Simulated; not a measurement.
## Gap series from Mg(0001) / 3.5 Å vacuum / Mg(0001)

Wanted: the decay constant and apparent barrier from a series of gaps about Mg(0001) / 3.5 Å vacuum / Mg(0001).

Method: plane-wave DFT, PBE, PAW files; density and current solved under bias between two reservoirs (Landauer), atoms on ideal sites.

### 1. Set-up

The cell holds 20 atoms: 20 Mg. Cell: a = 3.209 Å, b = 3.209 Å, c = 64.393 Å, α = 90.0°, β = 90.0°, γ = 120.0°. It derives from Mg. Regions: left lead, 10 atoms (10 Mg); right lead, 10 atoms (10 Mg). Vacuum lies along c.

### 2. Gap of 3.5 Å

The density is solved on a 7×7 mesh with one point along the slab's normal, since vacuum closes the cell; the transmission takes a finer 16×16 mesh, because tunnelling weighs small parts of the zone. The current is taken at 300 K, and the energy step of 0.036 eV resolves that Fermi function; the density is filled with the wider smearing of 0.1 eV, which the coarser mesh needs. The outer part of each lead acts as a reservoir.

Contents of input.yaml:

```yaml
crystal:
  lattice:
    - [3.20927, 0.0, 0.0]
    - [-1.604635, 2.7793093476, 0.0]
    - [0.0, 0.0, 64.39297]
  atoms:
    - { symbol: Mg, position: [0.3333333333, 0.6666666667, 0.1087075188] }
    - { symbol: Mg, position: [0.6666666667, 0.3333333333, 0.1491648079] }
    - { symbol: Mg, position: [0.3333333333, 0.6666666667, 0.1896220969] }
    - { symbol: Mg, position: [0.6666666667, 0.3333333333, 0.230079386] }
    - { symbol: Mg, position: [0.3333333333, 0.6666666667, 0.270536675] }
    - { symbol: Mg, position: [0.6666666667, 0.3333333333, 0.3109939641] }
    - { symbol: Mg, position: [0.3333333333, 0.6666666667, 0.3514512531] }
    - { symbol: Mg, position: [0.6666666667, 0.3333333333, 0.3919085422] }
    - { symbol: Mg, position: [0.3333333333, 0.6666666667, 0.4323658312] }
    - { symbol: Mg, position: [0.6666666667, 0.3333333333, 0.4728231203] }
    - { symbol: Mg, position: [0.6666666667, 0.3333333333, 0.5271768797] }
    - { symbol: Mg, position: [0.3333333333, 0.6666666667, 0.5676341688] }
    - { symbol: Mg, position: [0.6666666667, 0.3333333333, 0.6080914578] }
    - { symbol: Mg, position: [0.3333333333, 0.6666666667, 0.6485487469] }
    - { symbol: Mg, position: [0.6666666667, 0.3333333333, 0.6890060359] }
    - { symbol: Mg, position: [0.3333333333, 0.6666666667, 0.729463325] }
    - { symbol: Mg, position: [0.6666666667, 0.3333333333, 0.769920614] }
    - { symbol: Mg, position: [0.3333333333, 0.6666666667, 0.8103779031] }
    - { symbol: Mg, position: [0.6666666667, 0.3333333333, 0.8508351921] }
    - { symbol: Mg, position: [0.3333333333, 0.6666666667, 0.8912924812] }
kpoints:
  mp_grid: { grid: [7, 7, 1] }
hamiltonian:
  xc: pbe
scf:
  occupations: { method: fermi_dirac, width: 0.1 }
  max_iter: 80
output:
  current_voltage:
    leads: [[4, 6], [14, 16]]
    bias: [0.25, 0.5, 1.0]
    kmesh: [16, 16]
    de: 0.036
    electrode_ends: [9, 10]
  write_potential: true
  write_density: true
  volumetric_format: npy
  elf: true
```

Command:

```console
> dft run input.yaml --threads 8 --pin off --max-ram 14336MiB --backend cpu --events-out ev --progress --plain --runs-dir out
```

Numbers of over 12 decimals in the logs are rounded to 6 here.

Output:

```text
Engine: dft, aarch64-unknown-linux-gnu
Pseudopotentials: kind: paw
Pseudopotential: Mg, paw, valence charge 10, recommended cutoff 420 eV (normal), Mg.paw
Functional definition: PBE
  parameter kappa = 0.804
  parameter beta = 0.066725
  exchange = pbe_x(kappa = kappa, mu = beta*pi^2/3)
  correlation = pbe_c(beta = beta)
Crystal: 20 atoms, lattice volume = 574.357 Å³
Basis set: ecut = 420 eV, 11411 PW (Γ)
Bands: 120, of which v1, the nominal top of the filled ones, is band 100 counted from 1 (99 counted from 0)
Symmetry: 12 space group operations
Space group: P-6m2 (ITA 187), of the structure as read, at distance tolerance 8.3e-5 Å
k-points: 8 of 49 (time reversal used)
Non-local potential: Mg, projectors of the file, l = 0: 3, l = 1: 2, l = 2: 1
PAW form: soft (Blöchl's): semilocal exchange-correlation on the pseudo side does not see the compensation charge
PAW one-centre angular grid: Mg, 110 points (default); XC on 64 Gauss nodes
Initial density: superposition of atomic densities (neutral atoms: chi_scale 0, normalization atom), corrected by the library's trained network
Initial wavefunctions: pseudopotential atomic-orbital guess
Functional: x = pbe(κ = 0.804, μ = 0.219515), c = pbe(β = 0.066725)
SCF iter   1: F=—  HF=-38475.372776 eV  |F-HF|=—  |Δ(HF+E_count)|=         —  Δρ=1.27e-3  dr2=3.28e0  ethr=1.77e-3  ⟨swp⟩=10.2  Hψ=4314  notcnv=0  defer=22
preconditioner: auto → LDOS  [metal: Δε(μ)=0.033 eV  Ē_g=5.003 eV  σ=0.100 eV  W_gap=0.08  n_scr=88 (ndim 8)  ℏωp=9.8 eV  f_vac=0.163  D(μ)=8.84/eV (n_scr^D=34)  β→1.0]
SCF iter   2: F=—  HF=-38475.356183 eV  |F-HF|=—  |Δ(HF+E_count)|=   1.66e-2  Δρ=3.40e-4  dr2=2.41e-2  ethr=1.64e-3  ⟨swp⟩=1.5  Hψ=1117  notcnv=0  defer=18
SCF iter   3: F=—  HF=-38475.355320 eV  |F-HF|=—  |Δ(HF+E_count)|=   8.63e-4  Δρ=1.00e-4  dr2=8.33e-4  ethr=1.20e-5  ⟨swp⟩=2.0  Hψ=1103  notcnv=0  defer=20
SCF iter   4: F=—  HF=-38475.355323 eV  |F-HF|=—  |Δ(HF+E_count)|=   2.88e-6  Δρ=2.91e-5  dr2=2.02e-5  ethr=4.16e-7  ⟨swp⟩=2.0  Hψ=1076  notcnv=0  defer=20
SCF iter   5: F=—  HF=-38475.355328 eV  |F-HF|=—  |Δ(HF+E_count)|=   5.05e-6  Δρ=6.02e-6  dr2=5.11e-7  ethr=1.01e-8  ⟨swp⟩=2.1  Hψ=1789  notcnv=0  defer=20
SCF iter   6: F=-38475.355328 eV  HF=-38475.355328 eV  |F-HF|=1.10e-8  |Δ(HF+E_count)|=   2.07e-9  Δρ=1.74e-6  dr2=2.11e-8  ethr=5.00e-11  ⟨swp⟩=13.9  Hψ=3352  notcnv=0
SCF 1 converged in 6 iterations: F = -38475.355328 eV  dr2 = 2.11e-8
  greatest PAW one-centre occupation: 1.000 electrons in one spin orbital (limit 2), on the Mg atom at site 8 (counted from 0), in its partial waves of l = 0
bias +0 V, iteration  1: dr2 4.38e-3 eV, mean Fermi level 3.8813 eV
bias +0 V, iteration  2: dr2 1.31e-4 eV, mean Fermi level 3.8856 eV
bias +0 V, iteration  3: dr2 6.91e-6 eV, mean Fermi level 3.8863 eV
bias +0 V, iteration  4: dr2 1.45e-7 eV, mean Fermi level 3.8865 eV
bias +0 V, iteration  5: dr2 9.46e-9 eV, mean Fermi level 3.8865 eV
bias +0.25 V, iteration  1: dr2 7.63e0 eV, mean Fermi level 3.8803 eV
bias +0.25 V, iteration  2: dr2 2.30e-1 eV, mean Fermi level 3.8869 eV
bias +0.25 V, iteration  3: dr2 9.89e-4 eV, mean Fermi level 3.8868 eV
bias +0.25 V, iteration  4: dr2 6.42e-6 eV, mean Fermi level 3.8870 eV
bias +0.25 V, iteration  5: dr2 5.86e-7 eV, mean Fermi level 3.8870 eV
bias +0.25 V, iteration  6: dr2 1.89e-8 eV, mean Fermi level 3.8870 eV
bias +0.5 V, iteration  1: dr2 2.65e-2 eV, mean Fermi level 3.8831 eV
bias +0.5 V, iteration  2: dr2 2.70e-4 eV, mean Fermi level 3.8838 eV
bias +0.5 V, iteration  3: dr2 7.47e-6 eV, mean Fermi level 3.8838 eV
bias +0.5 V, iteration  4: dr2 6.78e-7 eV, mean Fermi level 3.8838 eV
bias +0.5 V, iteration  5: dr2 3.36e-8 eV, mean Fermi level 3.8837 eV
bias +1 V, iteration  1: dr2 4.69e-1 eV, mean Fermi level 3.8590 eV
bias +1 V, iteration  2: dr2 6.22e-2 eV, mean Fermi level 3.8658 eV
bias +1 V, iteration  3: dr2 1.69e-3 eV, mean Fermi level 3.8637 eV
bias +1 V, iteration  4: dr2 2.96e-4 eV, mean Fermi level 3.8633 eV
bias +1 V, iteration  5: dr2 1.48e-5 eV, mean Fermi level 3.8632 eV
bias +1 V, iteration  6: dr2 7.62e-7 eV, mean Fermi level 3.8632 eV
bias +1 V, iteration  7: dr2 2.57e-8 eV, mean Fermi level 3.8632 eV
transmission: 99 of 990 steps passed
transmission: 198 of 990 steps passed
[...]
transmission: 1050 of 1050 steps passed
WARN: The output density's exchange-correlation potential varies sharply where the density is thin. Do not read a vacuum level from v_tot or v_xc, or from such a field of the output density. On a cell that repeats whose density bears no net charge and no dipole along the vacuum's axis use v_es (v_loc + v_h of the components); under efield.dipole_correction with no amplitude use v_es + v_field, which holds any externa [...]
SCF converged after 6 iterations
Free energy (F): -38475.355328 eV
Harris-Foulkes:  -38475.355328 eV  (|F-HF|=1.10e-8)
Internal energy: -38475.067221 eV  (E = F + TS)
E sigma→0 (E₀):  -38475.211275 eV
Entropy (-TS):   -0.288107 eV (-14.405 meV/atom)
Fermi energy:    3.883139 eV
--- Per-component energies (eV) ---
  E_band       = -7523.114300
  E_kinetic    = 1492.331144
  E_local      = -160336.462371  (includes V_loc(G=0)·N_el)
  E_nonlocal   = 1914.900115
  E_hartree    = 75352.100779
  E_xc         = -565.050022
  E_vxc        = -728.785757  (∫ρ·V_xc dr)
  E_paw        = -5852.259078  (= ΣΔE_a)
  E_vpaw       = -569.299605  (= ΣTr[D̂ρ^β])
  E_aug_tail   = -0.000076  (compensation charges beyond the density's cutoff)
  E_ewald      = 49519.372287
  E_smearing   = -0.288107  (= −TS)
  E_closure    = 0.000000  (closes the sum)
  Σ components = -38475.355328   (vs F -38475.355328, Δ=0.00e0)
--- Band table (eV; the first three rows and the last of 8) ---
  k-point 0: bands = [... 96 lower, 0.6918, 0.9929, 1.5547, 1.9692, 2.3196, 2.8012, 3.4893, 3.9063, ... 16 higher]
  k-point 1: bands = [... 96 lower, 1.0760, 1.3758, 1.9350, 2.3520, 2.6884, 3.1739, 3.8615, 4.2752, ... 16 higher]
  k-point 2: bands = [... 96 lower, 2.2138, 2.5080, 3.0568, 3.4695, 3.7903, 4.2658, 4.9069, 5.3057, ... 16 higher]
  k-point 7: bands = [... 96 lower, 4.1600, 4.2195, 4.2219, 4.2468, 4.2489, 4.3451, 4.3599, 4.3779, ... 16 higher]
--- Current–voltage curve ---
  leads      : [4, 6] from 7.00 to 30.45 and [14, 16] from 33.95 to 57.39 Å, reservoirs outside 21.92 and 42.47
  electrodes : end at 30.45 and 33.95 Å
  density    : 160 bands, filled at a thermal energy of 1.000e-1 eV; current at 300 K
  bias (V)   current (A)   every other point   every other energy   edges, levels   drop (V)   electrons moved   misfit (meV)   iterations
        +0      0.0000e0            0.0000e0             0.0000e0        0.0000e0     +0.000            0.00e0           22.5   5
     +0.25     1.1939e-5           1.3231e-5            1.1939e-5       2.4285e-9     +0.087           1.59e-3           67.9   6
      +0.5     2.2112e-5           2.2749e-5            2.2121e-5       1.1113e-8     +0.183           3.51e-3          110.8   5
        +1     3.6790e-5           3.6699e-5            3.6793e-5       7.3017e-9     +0.408           8.04e-3          190.7   7
  At 0 V the conductance is 5.0883e-5 S, 5.7047e14 S/m².
```

It took 2.6 min on 8 threads of Arm Neoverse V1, shared host; peak memory 3.4 GiB.

Numbers from this step:

* free energy: -38475.3553 eV
* energy at zero smearing: -38475.2113 eV
* Fermi energy: 3.883 eV
* conductance at 0 V: 5.70e14 S/m²
* conductance at 0 V per cell: 0.6567 G₀
* current at 0.25 V: 1.19e-5 A
* voltage drop at 0.25 V: 0.08712 V
* current at 0.5 V: 2.21e-5 A
* voltage drop at 0.5 V: 0.1832 V
* current at 1 V: 3.68e-5 A
* voltage drop at 1 V: 0.4080 V
* cell area: 8.920 Å²
* I/V at the lowest positive bias, per cell: 0.6163 G₀

Cell area 8.920 Å². Current through one cell, I against bias:

```tsv
bias (V)	current through one cell, I (μA)
0.000	0
0.250	11.9
0.500	22.1
1.000	36.8
```

Curves for up to five of the biases; the window between the two Fermi levels is ±V/2. Transmission per spin, zone mean against energy, zero at the mean Fermi level; read off at these points:

```tsv
energy (eV)	0 V	0.25 V	0.5 V	1 V
-0.792	-	-	-	0.487
-0.720	-	-	-	0.454
-0.648	-	-	-	0.465
-0.540	-	-	0.523	0.438
-0.468	-	-	0.495	0.422
-0.396	-	0.520	0.468	0.391
-0.324	-	0.512	0.442	0.418
-0.252	0.561	0.558	0.526	0.437
-0.144	0.612	0.605	0.577	0.421
-0.072	0.630	0.616	0.567	0.488
0.000	0.637	0.593	0.582	0.474
0.072	0.718	0.633	0.533	0.450
0.144	0.668	0.655	0.577	0.453
0.180	0.726	0.604	0.600	0.472
0.252	0.691	0.684	0.615	0.458
0.324	-	0.702	0.641	0.514
0.396	-	0.666	0.631	0.565
0.468	-	-	0.687	0.662
0.540	-	-	0.668	0.689
0.648	-	-	-	0.730
0.720	-	-	-	0.672
0.792	-	-	-	0.707
```

Table of open channels of the leads at 0 V, zone mean by energy, zero at the Fermi level:

```tsv
energy (eV)	channels left	channels right
-0.288	0.871	0.871
-0.252	0.824	0.824
-0.216	0.871	0.871
-0.180	0.895	0.895
-0.144	0.941	0.941
-0.108	0.941	0.941
-0.072	0.941	0.941
-0.036	0.941	0.941
0.000	0.918	0.918
0.036	1.06	1.06
0.072	1.06	1.06
0.108	0.965	0.965
0.144	0.988	0.988
0.180	1.08	1.08
0.216	1.01	1.01
0.252	1.01	1.01
0.288	0.965	0.965
```

Hartree potential energy less that at 0 V, planar mean against z:

```tsv
z (Å)	0.25 V (eV)	0.5 V (eV)	1 V (eV)
2.5	0.0581	0.109	0.220
5.0	0.116	0.219	0.432
7.5	0.127	0.246	0.469
10.0	0.119	0.232	0.451
12.5	0.108	0.210	0.408
15.0	0.0916	0.181	0.357
17.5	0.0838	0.167	0.337
20.0	0.0545	0.114	0.252
22.5	0.0596	0.130	0.283
25.0	0.0293	0.0787	0.209
27.5	0.0242	0.0635	0.176
30.0	0.0176	0.0393	0.112
32.5	-0.0211	-0.0599	-0.127
35.0	-0.0191	-0.0440	-0.0946
37.5	-0.0204	-0.0344	-0.0540
40.0	-0.0194	-0.0310	-0.0750
42.5	-0.0499	-0.0998	-0.212
45.0	-0.0579	-0.120	-0.262
47.5	-0.0863	-0.174	-0.359
50.0	-0.0980	-0.200	-0.419
52.5	-0.113	-0.232	-0.479
55.0	-0.120	-0.245	-0.507
57.5	-0.126	-0.258	-0.539
60.0	-0.112	-0.214	-0.431
62.5	-0.0523	-0.0999	-0.196
```

Electrostatic potential energy in the ca plane at fractional y = 0.333, with atoms of Mg within 0.2 Å of it. With pseudopotentials it is smooth inside the atoms' cores, unlike the true potential.

Ten even steps from '0' (-45 eV) to '9' (8 eV), each cell a mean:
```
99999998766899999999987667899999999999999999
99999986201689999999973004899999999999999999
99999985000589999999871003799999999999999999
99999987302689999999984115899999999999999999
98899998767899998899987678899988999999999999
88889999988999988889999889999888899999999999
88788999999999987889999999999877899999999999
88889999888999988889999889999888899999999999
```
Columns run along c (16.0 Å, from fractional 0.72 to 0.97 of the cell; values clipped at the 3rd and 97th percentile), rows up along a (3.2 Å). Atoms in or near the plane, at fractional coordinates: Mg at (0.77, 0.67), Mg at (0.85, 0.67).

Valence density in the ca plane at fractional y = 0.333, with atoms of Mg within 0.2 Å of it. It is the smooth field of the valence electrons, not physical close to the nuclei.

Ten steps, logarithmic in the rise over the least value, from '0' (0 e/Å³) to '9' (23 e/Å³), each cell a mean:
```
00000000121000000000001221000000000000000000
00000001686200000000014874000000000000000000
00000002898300000000016995100000000000000000
00000001576100000000004773000000000000000000
00000000121000000000001211000000000000000000
00000000000000000000000000000000000000000000
00000000000000001000000000000001000000000000
00000000000000000000000000000000000000000000
```
Columns run along c (16.0 Å, from fractional 0.72 to 0.97 of the cell), rows up along a (3.2 Å). Atoms in or near the plane, at fractional coordinates: Mg at (0.77, 0.67), Mg at (0.85, 0.67).

ELF in the ca plane at fractional y = 0.333, with atoms of Mg within 0.2 Å of it. It is the smooth field of the valence electrons, not physical close to the nuclei.

Ten even steps from '0' (0.00) to '9' (0.77), each cell a mean:
```
65456751111157754567621111366656787531000000
78887731444126788887513443157889998631000000
88888722434226888887414344157899998631000000
77777731444127777787513442157889998631000000
64346752111257654467631111466545687531000000
31114666444566411135665445664211256531000000
20013667777766310025666777664100146531000000
31114665433566421135664335665211267531000000
```
Columns run along c (16.0 Å, from fractional 0.72 to 0.97 of the cell), rows up along a (3.2 Å). Atoms in or near the plane, at fractional coordinates: Mg at (0.77, 0.67), Mg at (0.85, 0.67).

I/V at 0.25 V is 0.6163 G0 per cell.

By hand: at 1 V the transmission averages 0.471 per spin between −V/2 and V/2, so I ≈ G0 T V = 7.748×10⁻⁵ S × 0.471 × 1 V = 3.6e-5 A, against 3.7e-5 A from the program's sum.

### 3. The sweep at 4.5 Å, gap 4.5 A, plane to plane

The gap changes to 4.5 Å.

The cell differs from the one that the last finished run ended in (c 64.393 → 65.393 Å).

Contents of input.yaml:

```yaml
crystal:
  lattice:
    - [3.20927, 0.0, 0.0]
    - [-1.604635, 2.7793093476, 0.0]
    - [0.0, 0.0, 65.39297]
  atoms:
    - { symbol: Mg, position: [0.3333333333, 0.6666666667, 0.1070451457] }
    - { symbol: Mg, position: [0.6666666667, 0.3333333333, 0.1468837552] }
    - { symbol: Mg, position: [0.3333333333, 0.6666666667, 0.1867223648] }
    - { symbol: Mg, position: [0.6666666667, 0.3333333333, 0.2265609744] }
    - { symbol: Mg, position: [0.3333333333, 0.6666666667, 0.2663995839] }
    - { symbol: Mg, position: [0.6666666667, 0.3333333333, 0.3062381935] }
    - { symbol: Mg, position: [0.3333333333, 0.6666666667, 0.3460768031] }
    - { symbol: Mg, position: [0.6666666667, 0.3333333333, 0.3859154126] }
    - { symbol: Mg, position: [0.3333333333, 0.6666666667, 0.4257540222] }
    - { symbol: Mg, position: [0.6666666667, 0.3333333333, 0.4655926317] }
    - { symbol: Mg, position: [0.6666666667, 0.3333333333, 0.5344073683] }
    - { symbol: Mg, position: [0.3333333333, 0.6666666667, 0.5742459778] }
    - { symbol: Mg, position: [0.6666666667, 0.3333333333, 0.6140845874] }
    - { symbol: Mg, position: [0.3333333333, 0.6666666667, 0.6539231969] }
    - { symbol: Mg, position: [0.6666666667, 0.3333333333, 0.6937618065] }
    - { symbol: Mg, position: [0.3333333333, 0.6666666667, 0.7336004161] }
    - { symbol: Mg, position: [0.6666666667, 0.3333333333, 0.7734390256] }
    - { symbol: Mg, position: [0.3333333333, 0.6666666667, 0.8132776352] }
    - { symbol: Mg, position: [0.6666666667, 0.3333333333, 0.8531162448] }
    - { symbol: Mg, position: [0.3333333333, 0.6666666667, 0.8929548543] }
kpoints:
  mp_grid: { grid: [7, 7, 1] }
hamiltonian:
  xc: pbe
scf:
  occupations: { method: fermi_dirac, width: 0.1 }
  max_iter: 80
output:
  current_voltage:
    leads: [[4, 6], [14, 16]]
    bias: [0.25, 0.5, 1.0]
    kmesh: [16, 16]
    de: 0.036
    electrode_ends: [9, 10]
  write_potential: true
  write_density: true
  volumetric_format: npy
```

Output:

```text
[...]
Crystal: 20 atoms, lattice volume = 583.276 Å³
Basis set: ecut = 420 eV, 11547 PW (Γ)
Bands: 120, of which v1, the nominal top of the filled ones, is band 100 counted from 1 (99 counted from 0)
Symmetry: 12 space group operations
[...]
k-points: 8 of 49 (time reversal used)
[...]
--- Current–voltage curve ---
[...]
electrodes : end at 30.45 and 34.95 Å
  density    : 161 bands, filled at a thermal energy of 1.000e-1 eV; current at 300 K
[...]
+0.25     4.0771e-6           4.6089e-6            4.0779e-6      3.0256e-10     +0.200           4.69e-3           34.5   6
      +0.5     6.9499e-6           6.9495e-6            6.9488e-6      4.7293e-10     +0.409           9.59e-3           44.8   5
[...]
At 0 V the conductance is 1.8374e-5 S, 2.0600e14 S/m².
[key lines of the parts left out:]
SCF converged after 6 iterations
Free energy (F): -38475.157775 eV
Fermi energy:    3.772514 eV
```

It took 2.7 min on 8 threads; peak memory 3.3 GiB.

This step gave:

| Property | Result |
| --- | --- |
| free energy | -38475.1578 eV |
| energy at zero smearing | -38475.0128 eV |
| Fermi energy | 3.773 eV |
| conductance at 0 V | 2.06e14 S/m² |
| conductance at 0 V per cell | 0.2371 G₀ |
| current at 0.25 V | 4.08e-6 A |
| voltage drop at 0.25 V | 0.2005 V |
| current at 0.5 V | 6.95e-6 A |
| voltage drop at 0.5 V | 0.4089 V |
| current at 1 V | 1.37e-5 A |
| voltage drop at 1 V | 0.8205 V |
| I/V at the lowest positive bias, per cell | 0.2105 G₀ |

Cell area 8.920 Å². Table of current through one cell, I by bias:

```tsv
bias (V)	current through one cell, I (μA)
0.000	0
0.250	4.08
0.500	6.95
1.000	13.7
```

I/V at 0.25 V is 0.2105 G0 per cell, against 0.6163 at 3.5 Å.

(Part 1 of 2 ends here.)

[Logs are printed without paths, hosts, clocks, repeated set-up lines and the standing remarks that a program may print on its own settings, such as how far it seeks lower states.]

[Hosts, paths, dates, database ids (printed as entryN), source tags and the programs' standing remarks are cut or masked in the printed files.]
